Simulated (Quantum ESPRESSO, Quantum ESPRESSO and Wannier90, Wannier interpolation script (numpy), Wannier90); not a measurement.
**1T MoTe2 monolayer: intrinsic spin Hall effect**

How well does 1T MoTe2 monolayer turn a charge current into a spin current?

Calculated with Quantum ESPRESSO and Wannier90; PBE, plane waves, spinors with spin–orbit coupling; Wannier interpolation.

## 1. Starting point

The cell holds 3 atoms: 1 Mo and 2 Te. Its edges and angles: a = 4.006 Å, b = 4.006 Å, c = 16.370 Å, α = 90.0°, β = 90.0°, γ = 120.0°. own sheet built from covalent radii, 13 A of vacuum; start for a relaxation. Vacuum lies along c.

 

## 2. Coarse relaxation

The built sheet is only a guess, so atoms and in-plane cell are relaxed first, cheaply: no spin–orbit coupling and a coarse mesh. The height of the cell is held.

Contents of relax.in:

```
&control
  calculation = 'vc-relax', prefix = 'w', outdir = './tmp', pseudo_dir = './pseudo', forc_conv_thr = 2e-03, etot_conv_thr = 1e-5, nstep = 45
/
&system
  ibrav = 0, nat = 3, ntyp = 2
  ecutwfc = 72
  occupations = 'smearing', smearing = 'fd', degauss = 0.003675
/
&electrons
  conv_thr = 1e-09, mixing_beta = 0.4, electron_maxstep = 100
/
&ions
/
&cell
  cell_dofree = '2Dxy', press_conv_thr = 2.0
/
CELL_PARAMETERS angstrom
 4.0062400000 0.0000000000 0.0000000000
 -2.0031200000 3.4695060000 0.0000000000
 0.0000000000 0.0000000000 16.3700000000
ATOMIC_SPECIES
 Mo 1.0 Mo.upf
 Te 1.0 Te.upf
ATOMIC_POSITIONS crystal
 Mo 0.0000000000 0.0000000000 0.5000000000
 Te 0.3333333300 0.6666666700 0.6029239100
 Te 0.6666666700 0.3333333300 0.3970760900
K_POINTS automatic
 5 5 1 0 0 0
```

The run is started by

```sh
> OMP_NUM_THREADS=1 mpirun -n 4 pw.x -nk 4 -in relax.in > relax.out
```

What it wrote:

```text
[excerpt: banner, timings and solver notes left out]
Program PWSCF v.7.5 starts
     bravais-lattice index     =            0
     lattice parameter (alat)  =       7.5707  a.u.
     unit-cell volume          =    1535.5002 (a.u.)^3
     number of atoms/cell      =            3
     number of atomic types    =            2
     number of electrons       =        46.00
     number of Kohn-Sham states=           28
[...]
Called by electrons:
     Called by c_bands:
     Called by *egterg:
     Called by h_psi:
                                        0.00s GPU  (    1000 calls)
     General routines
     Parallel routines
=------------------------------------------------------------------------------=
   JOB DONE.
=------------------------------------------------------------------------------=
=------------------------------------------------------------------------------=
   JOB DONE.
=------------------------------------------------------------------------------=
[key lines of the parts left out:]
!    total energy              =    -560.00935433 Ry
the Fermi energy is     3.1038 ev
convergence has been achieved in  13 iterations
```

Run time: 3.1 min. Hardware: 4 MPI ranks of Arm Neoverse V2, shared host; 12 min of CPU time.

Over 12 geometries the lattice constant goes from 4.006 to 3.525 Å and the thickness between the outer atoms from 3.37 to 3.70 Å; the total force ends at 0 eV/Å.

## 3. Relaxation

A finer mesh and a tighter force limit finish the relaxation; a new start also renews the basis for the changed cell.

Contents of relax.in:

```
&control
  calculation = 'vc-relax', prefix = 'w', outdir = './tmp', pseudo_dir = './pseudo', forc_conv_thr = 4e-04, etot_conv_thr = 1e-5, nstep = 45
/
&system
  ibrav = 0, nat = 3, ntyp = 2
  ecutwfc = 72
  occupations = 'smearing', smearing = 'fd', degauss = 0.003675
/
&electrons
  conv_thr = 1e-09, mixing_beta = 0.4, electron_maxstep = 100
/
&ions
/
&cell
  cell_dofree = '2Dxy', press_conv_thr = 0.5
/
CELL_PARAMETERS angstrom
 3.5249377109 0.0000000000 0.0000000000
 -1.7624688555 3.0526856044 0.0000000000
 0.0000000000 0.0000000000 16.3700000000
ATOMIC_SPECIES
 Mo 1.0 Mo.upf
 Te 1.0 Te.upf
ATOMIC_POSITIONS crystal
 Mo -0.0000000000 0.0000000000 0.5000000000
 Te 0.3333333333 0.6666666667 0.6130382074
 Te 0.6666666667 0.3333333333 0.3869617926
K_POINTS automatic
 7 7 1 0 0 0
```

What it wrote:

```text
[excerpt: banner, timings and solver notes left out]
[banner, memory and clock lines left out]
     bravais-lattice index     =            0
     lattice parameter (alat)  =       6.6612  a.u.
     unit-cell volume          =    1188.7179 (a.u.)^3
     number of atoms/cell      =            3
     number of atomic types    =            2
     number of electrons       =        46.00
     number of Kohn-Sham states=           28
[...]
total   stress  (Ry/bohr**3)                   (kbar)     P=       -0.39
  -0.00000116  -0.00000000  -0.00000000           -0.17       -0.00       -0.00
  -0.00000000  -0.00000116  -0.00000000           -0.00       -0.17       -0.00
   0.00000000   0.00000000  -0.00000556            0.00        0.00       -0.82
     XML data file, charge density, pseudopotentials, collected wavefunctions
                                        0.00s GPU  (     711 calls)
                                        0.00s GPU  (     711 calls)
[key lines of the parts left out:]
!    total energy              =    -560.00698047 Ry
the Fermi energy is     3.3688 ev
convergence has been achieved in  14 iterations
```

Elapsed: 90 s, on 4 MPI ranks.

Over 9 geometries the lattice constant goes from 3.525 to 3.504 Å and the thickness between the outer atoms from 3.70 to 3.74 Å; the total force ends at 0.0028 eV/Å.

## 4. Self-consistent run

Without spin–orbit coupling the spin Hall conductivity of a non-magnetic crystal vanishes, so the run uses two-component states. It also sets the energy scale for the windows of the Wannier step.

Contents of scf.in:

```
&control
  calculation = 'scf', prefix = 'w', outdir = './tmp', pseudo_dir = './pseudo'
/
&system
  ibrav = 0, nat = 3, ntyp = 2
  ecutwfc = 68
  occupations = 'smearing', smearing = 'fd', degauss = 0.003675
  nbnd = 59
  noncolin = .true., lspinorb = .true.
/
&electrons
  conv_thr = 1e-09, mixing_beta = 0.4, mixing_mode = 'plain', electron_maxstep = 100
/
CELL_PARAMETERS angstrom
 3.50442973 0.00000000 0.00000000
 -1.75221487 3.03492518 0.00000000
 0.00000000 0.00000000 16.37000000
ATOMIC_SPECIES
 Mo 1.0 Mo.upf
 Te 1.0 Te.upf
ATOMIC_POSITIONS crystal
 Mo 0.00000000 -0.00000000 0.50000000
 Te 0.33333333 0.66666667 0.61420753
 Te 0.66666667 0.33333333 0.38579247
K_POINTS automatic
 7 7 1 0 0 0
```

The run is started by

```sh
> OMP_NUM_THREADS=1 mpirun -n 4 pw.x -nk 4 -in scf.in > scf.out
```

What it wrote:

```text
[excerpt: banner, timings and solver notes left out]
[banner, memory and clock lines left out]
     bravais-lattice index     =            0
     lattice parameter (alat)  =       6.6224  a.u.
     unit-cell volume          =    1174.9263 (a.u.)^3
     number of atoms/cell      =            3
     number of atomic types    =            2
     number of electrons       =        46.00
     number of Kohn-Sham states=           59
     kinetic-energy cutoff     =      68.0000  Ry
     charge density cutoff     =     272.0000  Ry
     scf convergence threshold =      1.0E-09
     mixing beta               =       0.4000
     number of iterations used =            8  plain     mixing
     Exchange-correlation= PBE
                           (   1   4   3   4   0   0   0)
     Non magnetic calculation with spin-orbit
     celldm(1)=   6.622412  celldm(2)=   0.000000  celldm(3)=   0.000000
     celldm(4)=   0.000000  celldm(5)=   0.000000  celldm(6)=   0.000000
     crystal axes: (cart. coord. in units of alat)
               a(1) = (   1.000000   0.000000   0.000000 )
               a(2) = (  -0.500000   0.866025   0.000000 )
               a(3) = (   0.000000   0.000000   4.671231 )
     reciprocal axes: (cart. coord. in units 2 pi/alat)
               b(1) = (  1.000000  0.577350 -0.000000 )
               b(2) = (  0.000000  1.154701  0.000000 )
               b(3) = (  0.000000 -0.000000  0.214076 )
     PseudoPot. # 1 for Mo read from file:
     ./pseudo/Mo.upf
     Pseudo is Norm-conserving + core correction, Zval = 14.0
     Generated using ONCVPSP code by D. R. Hamann
     PseudoPot. # 2 for Te read from file:
     ./pseudo/Te.upf
     Pseudo is Norm-conserving + core correction, Zval = 16.0
     Generated using ONCVPSP code by D. R. Hamann
     atomic species   valence    mass     pseudopotential
     Mo               14.00     1.00000     Mo( 1.00)
     Te               16.00     1.00000     Te( 1.00)
     12 Sym. Ops., with inversion, found
   Cartesian axes
     site n.     atom                  positions (alat units)
         1        Mo     tau(   1) = (   0.0000000   0.0000000   2.3356154  )
         2        Te     tau(   2) = (  -0.0000000   0.5773503   2.8691051  )
         3        Te     tau(   3) = (   0.5000000   0.2886751   1.8021257  )
     number of k points=     8  Fermi-Dirac smearing, width (Ry)=  0.0037
                       cart. coord. in units 2pi/alat
        k(    1) = (   0.0000000   0.0000000   0.0000000), wk =   0.0204082
[... cut ...]
   -34.6696 -34.6696 -33.8343 -33.8343 -33.2718 -33.2718 -33.2619 -33.2619
   -33.2280 -33.2280 -33.2156 -33.2156 -33.1976 -33.1976 -33.1815 -33.1815
   -31.3250 -31.3250 -31.2882 -31.2882  -9.0548  -9.0548  -8.5759  -8.5759
    -1.3088  -1.3088  -0.7756  -0.7756   0.1123   0.1123   0.8268   0.8268
     1.1071   1.1071   1.9276   1.9276   2.4586   2.4586   3.7455   3.7455
     4.0607   4.0607   5.3642   5.3642   5.7993   5.7993   7.7087   7.7087
     8.3523   8.3523   9.2915
          k = 0.1429 0.4124 0.0000 ( 11109 PWs)   bands (ev):
   -57.9955 -57.9955 -34.7234 -34.7234 -34.7197 -34.7197 -34.6715 -34.6715
   -34.6673 -34.6673 -33.8585 -33.8585 -33.2672 -33.2672 -33.2610 -33.2610
   -33.2274 -33.2274 -33.2130 -33.2130 -33.1957 -33.1957 -33.1729 -33.1729
   -31.3468 -31.3468 -31.2978 -31.2978  -8.1805  -8.1805  -7.9834  -7.9834
    -1.7309  -1.7309  -1.3926  -1.3926  -0.3505  -0.3505   0.0855   0.0855
     0.6593   0.6593   1.1184   1.1184   2.8675   2.8675   3.5551   3.5551
     4.3837   4.3837   4.9188   4.9188   6.1975   6.1975   8.4667   8.4667
     8.7774   8.7775   9.2213
          k = 0.1429 0.5774 0.0000 ( 11116 PWs)   bands (ev):
   -57.9939 -57.9939 -34.7230 -34.7230 -34.7181 -34.7181 -34.6723 -34.6723
   -34.6660 -34.6660 -33.8692 -33.8692 -33.2636 -33.2636 -33.2619 -33.2619
   -33.2272 -33.2272 -33.2121 -33.2121 -33.1947 -33.1947 -33.1694 -33.1694
   -31.3601 -31.3601 -31.2982 -31.2982  -7.7823  -7.7823  -7.4988  -7.4988
    -2.6780  -2.6780  -1.7342  -1.7342  -0.3708  -0.3708   0.0825   0.0825
     0.4938   0.4938   0.9884   0.9884   2.7469   2.7469   4.0588   4.0588
     4.3088   4.3088   5.1995   5.1995   6.2081   6.2081   7.9484   7.9484
     8.2262   8.2262  10.1075
          k = 0.2857 0.4949 0.0000 ( 11111 PWs)   bands (ev):
   -57.9935 -57.9935 -34.7221 -34.7221 -34.7186 -34.7186 -34.6702 -34.6702
   -34.6679 -34.6679 -33.8716 -33.8716 -33.2635 -33.2635 -33.2611 -33.2611
   -33.2297 -33.2297 -33.2077 -33.2077 -33.1975 -33.1975 -33.1677 -33.1677
   -31.3526 -31.3526 -31.3094 -31.3094  -7.5823  -7.5823  -7.5357  -7.5357
    -2.0387  -2.0387  -1.5458  -1.5458  -0.8549  -0.8549  -0.3540  -0.3540
     0.2676   0.2676   0.4191   0.4191   3.2887   3.2887   3.5106   3.5106
     4.2177   4.2177   4.9990   4.9990   6.2394   6.2394   7.9483   7.9483
     8.9768   8.9768   9.5069
     the Fermi energy is     3.3821 ev
!    total energy              =    -559.80342948 Ry
     estimated scf accuracy    <          1.7E-10 Ry
     smearing contrib. (-TS)   =      -0.00084301 Ry
     internal energy E=F+TS    =    -559.80258647 Ry
     The total energy is F=E-TS. E is the sum of the following terms:
     one-electron contribution =   -1729.72736228 Ry
     hartree contribution      =     868.42653983 Ry
     xc contribution           =    -119.09977172 Ry
     ewald contribution        =     420.59800770 Ry
     convergence has been achieved in  11 iterations
     XML data file, charge density, pseudopotentials, collected wavefunctions
                                        0.00s GPU  (      99 calls)
                                        0.00s GPU  (      99 calls)
```

Elapsed: 49 s, on 4 MPI ranks.

This step gave:

```yaml
fermi_energy: 3.382 eV
```

The run, held to time reversal, converged; its Fermi energy lies at 3.38 eV on this program's zero.

## 5. States along a path

A path that lies mostly off the mesh serves as the test of the interpolation.

Contents of bands.in:

```
&control
  calculation = 'bands', prefix = 'w', outdir = './tmp', pseudo_dir = './pseudo', verbosity = 'low'
/
&system
  ibrav = 0, nat = 3, ntyp = 2
  ecutwfc = 68
  occupations = 'smearing', smearing = 'fd', degauss = 0.003675
  nbnd = 59
  noncolin = .true., lspinorb = .true.
/
&electrons
  conv_thr = 1e-09, mixing_beta = 0.4, mixing_mode = 'plain', electron_maxstep = 100, diago_full_acc = .true.
/
CELL_PARAMETERS angstrom
 3.50442973 0.00000000 0.00000000
 -1.75221487 3.03492518 0.00000000
 0.00000000 0.00000000 16.37000000
ATOMIC_SPECIES
 Mo 1.0 Mo.upf
 Te 1.0 Te.upf
ATOMIC_POSITIONS crystal
 Mo 0.00000000 -0.00000000 0.50000000
 Te 0.33333333 0.66666667 0.61420753
 Te 0.66666667 0.33333333 0.38579247
K_POINTS crystal_b
4
 0.00000000 0.00000000 0.00000000 10
 0.50000000 0.00000000 0.00000000 10
 0.33333333 0.33333333 0.00000000 10
 0.00000000 0.00000000 0.00000000 10
```

The run is started by

```sh
> OMP_NUM_THREADS=1 mpirun -n 4 pw.x -nk 4 -in bands.in > bands.out
```

What it wrote:

```text
[excerpt: banner, timings and solver notes left out]
[banner, memory and clock lines left out]
     bravais-lattice index     =            0
     lattice parameter (alat)  =       6.6224  a.u.
     unit-cell volume          =    1174.9263 (a.u.)^3
     number of atoms/cell      =            3
     number of atomic types    =            2
     number of electrons       =        46.00
     number of Kohn-Sham states=           59
     kinetic-energy cutoff     =      68.0000  Ry
     charge density cutoff     =     272.0000  Ry
     Exchange-correlation= PBE
[...]
-34.6673 -34.6673 -33.8019 -33.8019 -33.2745 -33.2745 -33.2630 -33.2630
   -33.2296 -33.2296 -33.2223 -33.2223 -33.1995 -33.1995 -33.1929 -33.1929
   -31.3193 -31.3193 -31.2513 -31.2513  -9.8984  -9.8984  -9.1365  -9.1365
    -2.2611  -2.2611   0.5092   0.5092   0.8532   0.8532   0.9861   0.9861
     2.0217   2.0217   2.6027   2.6027   2.6110   2.6110   4.3489   4.3489
     5.1526   5.1526   6.5000   6.5000   6.7355   6.7355   7.1607   7.1607
     7.2863   7.2863   8.3852
     XML data file, pseudopotentials, collected wavefunctions
                                        0.00s GPU  (     338 calls)
                                        0.00s GPU  (     338 calls)
```

It took 2 min on 4 MPI ranks; 8.1 min of CPU time.

## 6. States on the Wannier mesh

This interface needs every point of a uniform mesh, without symmetry, and many empty states for the outer window.

Contents of nscf.in:

```
&control
  calculation = 'nscf', prefix = 'w', outdir = './tmp', pseudo_dir = './pseudo', verbosity = 'low'
/
&system
  ibrav = 0, nat = 3, ntyp = 2
  ecutwfc = 68
  occupations = 'smearing', smearing = 'fd', degauss = 0.003675
  nbnd = 122
  noncolin = .true., lspinorb = .true.
  nosym = .true., noinv = .true.
/
&electrons
  conv_thr = 1e-09, mixing_beta = 0.4, mixing_mode = 'plain', electron_maxstep = 100, diago_full_acc = .true.
/
CELL_PARAMETERS angstrom
 3.50442973 0.00000000 0.00000000
 -1.75221487 3.03492518 0.00000000
 0.00000000 0.00000000 16.37000000
ATOMIC_SPECIES
 Mo 1.0 Mo.upf
 Te 1.0 Te.upf
ATOMIC_POSITIONS crystal
 Mo 0.00000000 -0.00000000 0.50000000
 Te 0.33333333 0.66666667 0.61420753
 Te 0.66666667 0.33333333 0.38579247
K_POINTS crystal
25
 0.0000000000 0.0000000000 0.0000000000 0.04000000
 0.0000000000 0.2000000000 0.0000000000 0.04000000
 0.0000000000 0.4000000000 0.0000000000 0.04000000
 ... (the rest of the uniform mesh)
```

The run is started by

```sh
> OMP_NUM_THREADS=1 mpirun -n 4 pw.x -nk 4 -in nscf.in > nscf.out
```

What it wrote:

```text
[excerpt: banner, timings and solver notes left out]
[banner, memory and clock lines left out]
     bravais-lattice index     =            0
     lattice parameter (alat)  =       6.6224  a.u.
     unit-cell volume          =    1174.9263 (a.u.)^3
     number of atoms/cell      =            3
     number of atomic types    =            2
     number of electrons       =        46.00
     number of Kohn-Sham states=          122
     kinetic-energy cutoff     =      68.0000  Ry
     charge density cutoff     =     272.0000  Ry
[...]
16.6397  16.6397  16.7182  16.7182  17.6806  17.6806  17.6999  17.6999
    18.6381  18.6381  19.0566  19.0566  19.3408  19.3408  19.7535  19.7535
    20.0220  20.0220  20.4230  20.4230  20.4783  20.4783  20.8112  20.8112
    21.0406  21.0406  21.9939  21.9939  22.6515  22.6515  22.7535  22.7535
    23.3341  23.3341
     the Fermi energy is     3.1817 ev
     (compare with:     3.3821 eV, computed in scf)
     XML data file, pseudopotentials, collected wavefunctions
                                        0.00s GPU  (     445 calls)
                                        0.00s GPU  (     445 calls)
```

Run time: 6.6 min. Hardware: 4 MPI ranks.

## 7. The interface to Wannier90

Overlaps between neighbouring points give spreads and the position operator; the spin matrices serve the spin current.

Contents of pw2wan.in:

```
&inputpp
  outdir = './tmp', prefix = 'w', seedname = 'w'
  write_mmn = .true., write_amn = .true., write_spn = .true., spn_formatted = .true.
/
```

The run is started by

```sh
> OMP_NUM_THREADS=1 mpirun -n 4 pw2wannier90.x -in pw2wan.in > pw2wannier90.out
```

What it wrote:

```text
[excerpt: banner, timings and solver notes left out]
[banner, memory and clock lines left out]
     Reading nscf_save data
     ./tmp/w.save/
     IMPORTANT: XC functional enforced from input :
     Exchange-correlation= PBE
                           (   1   4   3   4   0   0   0)
     Any further DFT definition will be discarded
     Please, verify this is what you really want
     Reading collected, re-writing distributed wavefunctions
      Spin CASE ( non-collinear )
  Wannier mode is: standalone
  -----------------
  *** Reading nnkp
  -----------------
[...]
0.000000    0.000000    2.335615  2  1  1    1.000000
[... cut ...]
  *** Compute  A projections
  Number of local k points =       25
  AMN calculated
  ---------------
  *** Compute  M
  ---------------
  Number of local k points =       25
  MMN calculated
  ------------------
  *** Compute  Spin
  ------------------
  Number of local k points =       25
  SPIN calculated
  *** Orbital terms are not computed
  *** SHC terms are not computed
  ----------------
  *** Write bands
  ----------------
  *** Plot info is not printed
  *** Parity info is not printed
  ------------
  *** Stop pp
  ------------
     Internal routines:
     Internal routines:
```

Elapsed: 41 s, on 4 MPI ranks; 2.7 min of CPU time.

(Continued in part 2 of 2.)

[Logs and program files are shortened in this print: banners, set-up blocks, solver, clock and traceback lines can be left out without a mark of their own.]

[Logs are printed without paths, hosts, clocks, repeated set-up lines and the standing remarks that a program may print on its own settings, such as how far it seeks lower states.]

[Hosts, paths, dates, database ids (printed as entryN), source tags and the programs' standing remarks are cut or masked in the printed files.]

[Where a cell is said to come from a database of computed structures, the database is the Materials Project.]

[Lattice constants of own cells that a recipe calls measured were typed without a cited source.]
